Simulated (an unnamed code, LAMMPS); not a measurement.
# Liquid Na2CO3 at 1140 K (108 atoms) in motion, part 2 of 3

Aim: follow liquid Na2CO3 at 1140 K (108 atoms) for a short time with forces from DFT, then look at structure and electrons in the last frame.

unnamed code; Kohn-Sham DFT, PBE, PAW (set soft_2), plane waves.

The cell: 18 C, 54 O and 36 Na. The network of bonds at the start is that of the classical potential that made the cell. The Brillouin zone is sampled at Γ only, in a cell whose shortest periodic width is 12 Å.

So far. Step 3 (Single point at the start): Neighbours are counted within 3.09 Å (O-Na), 1.73 Å (O-C).

## (4) Dynamics started at 1140 K

A Nosé–Hoover thermostat steers the temperature while disturbing the dynamics little. The time step is 1.0 fs.

input.yaml reads:

```yaml
crystal:
  lattice:
    - [11.71575, 0.0, 0.0]
    - [0.0, 11.71575, 0.0]
    - [0.0, 0.0, 11.71575]
  atoms:
    [... the 108 atom lines of step 3 ...]
kpoints:
  mp_grid: { grid: [1, 1, 1] }
hamiltonian:
  xc: pbe
scf:
  occupations: { method: fermi_dirac, width: 0.098 }
output:
  forces: true
md:
  timestep: 1.0
  n_steps: 174
  ensemble: nvt_nose_hoover
  temperature: 1140
  initial_velocities: maxwell_boltzmann
  seed: 2617
```

The run is started by

```bash
dft run input.yaml --threads 4 --pin off --max-ram 8192MiB --backend cpu --events-out ev --progress --plain --runs-dir out
```

Numbers of over 12 decimals in the logs are rounded to 6 here.

The program printed:

```text
Warning: md: disabling space-group detection — thermal motion breaks the input geometry's symmetry, so no spatial operation reduces the k-mesh or symmetrises the density; time reversal is kept, so that k and −k are solved as one point where they differ and the mesh holds both, and exact exchange and, on two spinor components, a DFT+U term hold to it where the run has them: [...]
[...]
Crystal: 108 atoms, lattice volume = 1608.090 Å³
Basis set: ecut = 420 eV, 31439 PW (Γ), exchange–correlation on 160×160×160 points (8 copies of the dense FFT grid, shifted against one another)
Bands: 468, of which v1, the nominal top of the filled ones, is band 360 counted from 1 (359 counted from 0)
Symmetry: 1 space group operations
k-points: 1
[...]
SCF iter   1: F=—  HF=-88689.971622 eV  |F-HF|=—  |Δ(HF+E_count)|=         —  Δρ=3.49e-3  dr2=4.29e-1  ethr=1.77e-3  ⟨swp⟩=5.0  Hψ=1774  notcnv=0  defer=76
[...]
SCF iter  11: F=-88689.883680 eV  HF=-88689.883680 eV  |F-HF|=2.49e-8  |Δ(HF+E_count)|=   1.15e-7  Δρ=9.31e-7  dr2=1.62e-8  ethr=1.39e-11  ⟨swp⟩=4.0  Hψ=1343  notcnv=0
SCF 1 converged in 11 iterations: F = -88689.883680 eV  dr2 = 1.62e-8
[...]
md step     0: t =     0.00 fs  T =  1140.0 K  F+E_penalty+E_count = -88689.88368032 eV  E_kin = 15.767135 eV  conserved = -88674.11654565 eV  (11 SCF iters)
[... from here on, the SCF cycles and remarks between the steps are left out ...]
md step     1: t =     1.00 fs  T =  1145.5 K  F+E_penalty+E_count = -88689.95745861 eV  E_kin = 15.842828 eV  conserved = -88674.11462893 eV  (10 SCF iters)
md step     2: t =     2.00 fs  T =  1219.2 K  F+E_penalty+E_count = -88690.99366993 eV  E_kin = 16.862777 eV  conserved = -88674.13084815 eV  (10 SCF iters)
md step     3: t =     3.00 fs  T =  1343.2 K  F+E_penalty+E_count = -88692.73350188 eV  E_kin = 18.576997 eV  conserved = -88674.15614293 eV  (10 SCF iters)
md step     4: t =     4.00 fs  T =  1488.9 K  F+E_penalty+E_count = -88694.77084255 eV  E_kin = 20.592137 eV  conserved = -88674.17727962 eV  (10 SCF iters)
md step     5: t =     5.00 fs  T =  1630.5 K  F+E_penalty+E_count = -88696.74369323 eV  E_kin = 22.550465 eV  conserved = -88674.18930672 eV  (7 SCF iters)
md step     6: t =     6.00 fs  T =  1750.7 K  F+E_penalty+E_count = -88698.41710257 eV  E_kin = 24.213264 eV  conserved = -88674.19520848 eV  (6 SCF iters)
md step     7: t =     7.00 fs  T =  1839.2 K  F+E_penalty+E_count = -88699.65221416 eV  E_kin = 25.437314 eV  conserved = -88674.19862867 eV  (5 SCF iters)
md step     8: t =     8.00 fs  T =  1889.2 K  F+E_penalty+E_count = -88700.35734696 eV  E_kin = 26.129635 eV  conserved = -88674.20036352 eV  (5 SCF iters)
md step     9: t =     9.00 fs  T =  1896.8 K  F+E_penalty+E_count = -88700.47506810 eV  E_kin = 26.233687 eV  conserved = -88674.19936695 eV  (5 SCF iters)
md step    10: t =    10.00 fs  T =  1861.2 K  F+E_penalty+E_count = -88699.99601940 eV  E_kin = 25.741372 eV  conserved = -88674.19464606 eV  (10 SCF iters)
md step    11: t =    11.00 fs  T =  1786.3 K  F+E_penalty+E_count = -88698.97316150 eV  E_kin = 24.706347 eV  conserved = -88674.18617597 eV  (5 SCF iters)
md step    12: t =    12.00 fs  T =  1680.6 K  F+E_penalty+E_count = -88697.52207924 eV  E_kin = 23.244215 eV  conserved = -88674.17489164 eV  (5 SCF iters)
md step    13: t =    13.00 fs  T =  1555.8 K  F+E_penalty+E_count = -88695.80658221 eV  E_kin = 21.518347 eV  conserved = -88674.16227814 eV  (5 SCF iters)
md step    14: t =    14.00 fs  T =  1425.6 K  F+E_penalty+E_count = -88694.01535542 eV  E_kin = 19.716784 eV  conserved = -88674.14991621 eV  (5 SCF iters)
md step    15: t =    15.00 fs  T =  1303.4 K  F+E_penalty+E_count = -88692.33660170 eV  E_kin = 18.027012 eV  conserved = -88674.13918224 eV  (5 SCF iters)
md step    16: t =    16.00 fs  T =  1201.2 K  F+E_penalty+E_count = -88690.93572522 eV  E_kin = 16.613733 eV  conserved = -88674.13109310 eV  (5 SCF iters)
md step    17: t =    17.00 fs  T =  1128.1 K  F+E_penalty+E_count = -88689.93853695 eV  E_kin = 15.602123 eV  conserved = -88674.12625259 eV  (5 SCF iters)
md step    18: t =    18.00 fs  T =  1089.4 K  F+E_penalty+E_count = -88689.42121455 eV  E_kin = 15.067934 eV  conserved = -88674.12478252 eV  (5 SCF iters)
md step    19: t =    19.00 fs  T =  1087.1 K  F+E_penalty+E_count = -88689.40812416 eV  E_kin = 15.035433 eV  conserved = -88674.12629966 eV  (5 SCF iters)
md step    20: t =    20.00 fs  T =  1119.5 K  F+E_penalty+E_count = -88689.87758966 eV  E_kin = 15.483073 eV  conserved = -88674.13009712 eV  (10 SCF iters)
md step    21: t =    21.00 fs  T =  1182.4 K  F+E_penalty+E_count = -88690.77276447 eV  E_kin = 16.354036 eV  conserved = -88674.13553157 eV  (5 SCF iters)
md step    22: t =    22.00 fs  T =  1270.1 K  F+E_penalty+E_count = -88692.01170032 eV  E_kin = 17.565909 eV  conserved = -88674.14243079 eV  (5 SCF iters)
md step    23: t =    23.00 fs  T =  1374.8 K  F+E_penalty+E_count = -88693.49084492 eV  E_kin = 19.014165 eV  conserved = -88674.15112691 eV  (5 SCF iters)
[...]
md step   167: t =   167.00 fs  T =  1366.6 K  F+E_penalty+E_count = -88699.46333387 eV  E_kin = 18.901140 eV  conserved = -88674.19011768 eV  (5 SCF iters)
md step   168: t =   168.00 fs  T =  1389.0 K  F+E_penalty+E_count = -88699.81583067 eV  E_kin = 19.211618 eV  conserved = -88674.19313844 eV  (5 SCF iters)
md step   169: t =   169.00 fs  T =  1402.0 K  F+E_penalty+E_count = -88700.03302672 eV  E_kin = 19.390310 eV  conserved = -88674.19172811 eV  (6 SCF iters)
md step   170: t =   170.00 fs  T =  1407.7 K  F+E_penalty+E_count = -88700.14697981 eV  E_kin = 19.469078 eV  conserved = -88674.18627090 eV  (9 SCF iters)
md step   171: t =   171.00 fs  T =  1412.2 K  F+E_penalty+E_count = -88700.24510872 eV  E_kin = 19.532003 eV  conserved = -88674.18020097 eV  (6 SCF iters)
md step   172: t =   172.00 fs  T =  1421.7 K  F+E_penalty+E_count = -88700.41654282 eV  E_kin = 19.662911 eV  conserved = -88674.17874594 eV  (5 SCF iters)
md step   173: t =   173.00 fs  T =  1437.0 K  F+E_penalty+E_count = -88700.67662946 eV  E_kin = 19.874272 eV  conserved = -88674.18458722 eV  (5 SCF iters)
md step   174: t =   174.00 fs  T =  1451.3 K  F+E_penalty+E_count = -88700.92991614 eV  E_kin = 20.073298 eV  conserved = -88674.19492964 eV  (9 SCF iters)
SCF converged after 9 iterations
Free energy (F): -88700.929916 eV
[...]
Internal energy: -88700.929172 eV  (E = F + TS)
E sigma→0 (E₀):  -88700.929544 eV
Entropy (-TS):   -0.000744 eV (-0.007 meV/atom)
Fermi energy:    3.966393 eV
[...]
--- Forces (eV/Å), atoms counted from 1 ---
  atom   1  C     -1.81679689     2.58498213    -2.20261233
  atom   2  O      1.67246898     0.05609128    -1.09251633
  atom   3  O      1.89814997    -2.28037519     0.01448923
  atom   4  O     -1.47811704     0.30234014     2.86763715
  atom   5  C     -2.55193030    -0.37389013     0.63964370
  atom   6  O     -0.01063491     1.24711495     2.21394311
  atom   7  O      1.38664141    -0.31839564    -0.49795834
  atom   8  O      1.20241720    -0.07095389    -1.95403514
  atom   9  C     -0.39943881    -1.49431564     1.16567229
  atom  10  O     -1.74880857    -3.21340446     0.79518248
  atom  11  O      0.48101647     2.48183559     0.71640082
  atom  12  O      0.88073533     2.02846332    -1.02229530
  atom  13  C      2.49617796    -5.72076979     4.52624313
  atom  14  O     -4.74993025     4.91036802    -5.68342686
[...]
atom 107  Na     0.05593562     0.07239742    -0.79008913
  atom 108  Na    -0.29402728    -0.41398172    -0.24571461
  max |Σ_I F_I| component: 8.43e-5 eV/Å
--- MD trajectory: 174 steps, t = 0.0 → 174.0 fs ---
  final state: T = 1451.3 K   F+E_penalty+E_count = -88700.92991614 eV   E_kin = 20.073298 eV
  conserved energy: peak-to-peak 9.414e-2 eV (8.717e-4 eV/atom) over 174.0 fs
```

The job ended after 34 min (4 threads of Arm Neoverse V2, shared host; peak memory 2.4 GiB).

The program notes that it switched symmetry off.

The trajectory, sampled:

```csv
time (fs),T (K),potential (meV/atom),conserved (meV/atom)
0.0,1140,0.0,0.00
12.0,1681,-70.7,-0.54
23.0,1375,-33.4,-0.32
35.0,1490,-52.6,-0.43
46.0,1323,-36.6,-0.35
58.0,1337,-43.9,-0.42
70.0,1384,-56.0,-0.41
81.0,1094,-24.2,-0.22
93.0,1574,-90.5,-0.74
104.0,1212,-47.8,-0.42
116.0,1367,-72.0,-0.48
128.0,1396,-79.2,-0.58
139.0,1355,-77.9,-0.54
151.0,1259,-69.4,-0.50
162.0,1275,-75.1,-0.47
174.0,1451,-102.3,-0.73
```

Mean square displacement from the first frame to the last: C 0.40 Å², O 0.72 Å², Na 0.58 Å².

Table of mean square displacement by time lag:

```csv
time lag (fs),C (Å²),Na (Å²),O (Å²)
1.0,4.0e-4,1.0e-4,2.3e-4
4.0,0.00608,0.00163,0.00364
8.0,0.0213,0.00648,0.0136
11.0,0.0345,0.0121,0.0238
15.0,0.0493,0.0221,0.0388
18.0,0.0564,0.0314,0.0500
22.0,0.0608,0.0458,0.0645
26.0,0.0623,0.0624,0.0787
29.0,0.0635,0.0759,0.0899
33.0,0.0667,0.0953,0.106
36.0,0.0707,0.111,0.120
40.0,0.0784,0.132,0.141
44.0,0.0903,0.153,0.164
47.0,0.103,0.170,0.182
51.0,0.123,0.192,0.207
54.0,0.141,0.208,0.226
58.0,0.162,0.230,0.251
61.0,0.174,0.245,0.270
65.0,0.184,0.266,0.296
69.0,0.188,0.286,0.323
72.0,0.189,0.300,0.342
76.0,0.191,0.319,0.367
79.0,0.196,0.332,0.384
83.0,0.207,0.348,0.405
87.0,0.222,0.364,0.422
```

Over the second half of 174 fs the temperature averages 1353 K with swings of 131 K r.m.s. The conserved energy stays within 0.87 meV/atom, peak to peak. From first frame to last O has the largest mean square displacement, 0.72 Å² at the end; the farthest move is 1.66 Å. The mean temperature of 1353 K lies well off the 1140 K of the input, so the thermostat hasn't yet brought the run to equilibrium. The count of bonds goes from 244 in the first frame to 238 in the last, by one set of cutoffs: 44 pairs passed out of them and 38 came within. The run spans 0.17 ps, too short for its means to be equilibrium values.

## (5) Local order late in the run

The g(r) is a mean over the second half; what follows it is taken at the last frame.

Bonds before and after, by the cutoffs listed below:

```csv
pair,bonds before,bonds after,mean before (Å),mean after (Å),spread before (Å),spread after (Å)
O-Na,190,184,2.564,2.510,0.256,0.274
O-C,54,54,1.266,1.297,0.052,0.057
```

Density 1.97 g/cm³, 14.89 Å³ an atom.

Mean of 14 frames. Pair distribution functions g(r), in bins of 0.2 Å:

```csv
r (Å),total,O-O,O-Na,O-C,Na-Na,Na-C,C-C
1.10,0.12,0.00,0.00,0.71,0.00,0.00,0.00
1.30,3.00,0.00,0.00,18.05,0.00,0.00,0.00
1.50,0.33,0.00,0.00,1.96,0.00,0.00,0.00
1.70,0.00,0.00,0.00,0.00,0.00,0.00,0.00
1.90,0.06,0.02,0.16,0.00,0.00,0.00,0.00
2.10,0.80,1.21,1.48,0.00,0.00,0.00,0.00
2.30,1.77,3.05,2.96,0.00,0.00,0.18,0.00
2.50,1.01,0.39,2.39,0.00,0.00,1.03,0.00
2.70,0.81,0.08,1.50,0.01,0.24,2.34,0.00
2.90,0.88,0.28,1.09,0.04,0.95,3.02,0.00
3.10,0.79,0.55,0.65,0.15,1.33,2.38,0.00
3.30,0.87,0.88,0.70,0.29,1.18,2.10,0.00
3.50,0.97,1.03,0.83,0.49,1.64,1.58,0.02
3.70,1.04,1.12,0.98,0.91,1.44,1.02,0.18
3.90,1.02,1.17,0.97,1.12,1.16,0.65,0.59
4.10,0.99,1.07,0.98,1.25,1.04,0.42,0.98
4.30,1.08,1.22,0.99,1.51,0.80,0.54,1.44
4.50,1.08,1.17,0.85,1.73,1.10,0.44,1.57
4.70,1.05,0.96,0.97,1.52,0.98,0.57,2.31
4.90,1.01,1.10,0.83,1.30,1.14,0.50,2.10
5.10,1.06,1.07,1.03,1.33,1.04,0.55,2.19
5.30,1.02,1.10,0.97,1.08,0.99,0.79,1.83
5.50,1.02,1.09,0.92,1.10,0.96,0.97,1.48
5.70,1.08,1.12,0.99,1.10,1.07,1.24,1.02
```

Bonds by pair of elements; cutoffs follow the first minimum of g(r), held within bounds set by covalent radii, and pairs that aren't listed don't count as bonded:

```csv
pair A-B,cutoff (Å),bonds,mean length (Å),spread (Å),shortest (Å),B about A,A about B
O-Na,3.09,184,2.51,0.274,1.88,3.41,5.11
O-C,1.73,54,1.30,0.057,1.18,1,3
```

How many atoms have how many bonded neighbours:

```csv
element,mean,2,3,4,5,6,7,8
C,3,0,18,0,0,0,0,0
Na,5.11,0,1,9,14,10,1,1
O,4.41,1,5,22,23,3,0,0
```

Bond angles, per cent of each kind in bins of 5°:

```csv
angle (°),O-Na-O,Na-O-Na,C-O-Na,O-C-O
40–45,0.5,0.0,0.0,0.0
45–50,5.1,0.0,0.0,0.0
50–55,4.3,0.0,0.0,0.0
55–60,2.5,0.4,0.0,0.0
60–65,1.3,2.5,1.1,0.0
65–70,2.3,3.4,2.2,0.0
70–75,2.0,5.4,6.5,0.0
75–80,5.3,9.2,4.3,0.0
80–85,5.6,10.5,8.7,0.0
85–90,7.3,8.4,9.8,0.0
90–95,5.6,8.4,7.6,0.0
95–100,6.6,5.9,9.8,0.0
100–105,5.6,5.0,6.5,0.0
105–110,7.1,4.2,6.5,5.6
110–115,6.6,3.4,6.0,16.7
115–120,3.8,4.2,4.9,27.8
120–125,4.8,3.8,3.3,29.6
125–130,6.3,2.9,2.2,16.7
130–135,3.3,3.4,3.3,3.7
135–140,3.3,1.3,3.8,0.0
140–145,1.5,2.9,2.7,0.0
145–150,2.5,2.5,1.1,0.0
150–155,1.5,5.4,4.9,0.0
155–160,2.5,2.9,1.6,0.0
160–165,1.5,0.8,1.1,0.0
165–170,0.3,2.5,2.2,0.0
170–175,0.5,0.4,0.0,0.0
175–180,0.8,0.4,0.0,0.0
```

Bond angles (no mean is given where the spread exceeds 20°):

```csv
angle,count,mean (°),spread (°)
O-Na-O,396,-,-
Na-O-Na,239,-,-
C-O-Na,184,-,-
O-C-O,54,120,6
```

Bond length by coordination (bonds to H left out):

```csv
element,coordination,atoms,mean bond length (Å)
Na,3,1,2.34
Na,4,9,2.40
Na,5,14,2.55
Na,6,10,2.52
Na,7,1,2.48
Na,8,1,2.69
O,2,1,1.81
O,3,5,1.93
O,4,22,2.19
O,5,23,2.29
O,6,3,2.38
```

First main peaks of g(r), for some of the pairs, lie near 2.2 Å (O-O), 2.4 Å (O-Na), 1.3 Å (O-C) and 2.9 Å (Na-C). Counting bonds as in the table, all C atoms have 3, 39 % of Na atoms have 5 and 43 % of O atoms have 5 bonded neighbours.

[end of part 2 of 3]

[Logs are printed without paths, hosts, clocks, repeated set-up lines and the standing remarks that a program may print on its own settings, such as how far it seeks lower states.]

[Hosts, paths, dates, database ids (printed as entryN), source tags and the programs' standing remarks are cut or masked in the printed files.]
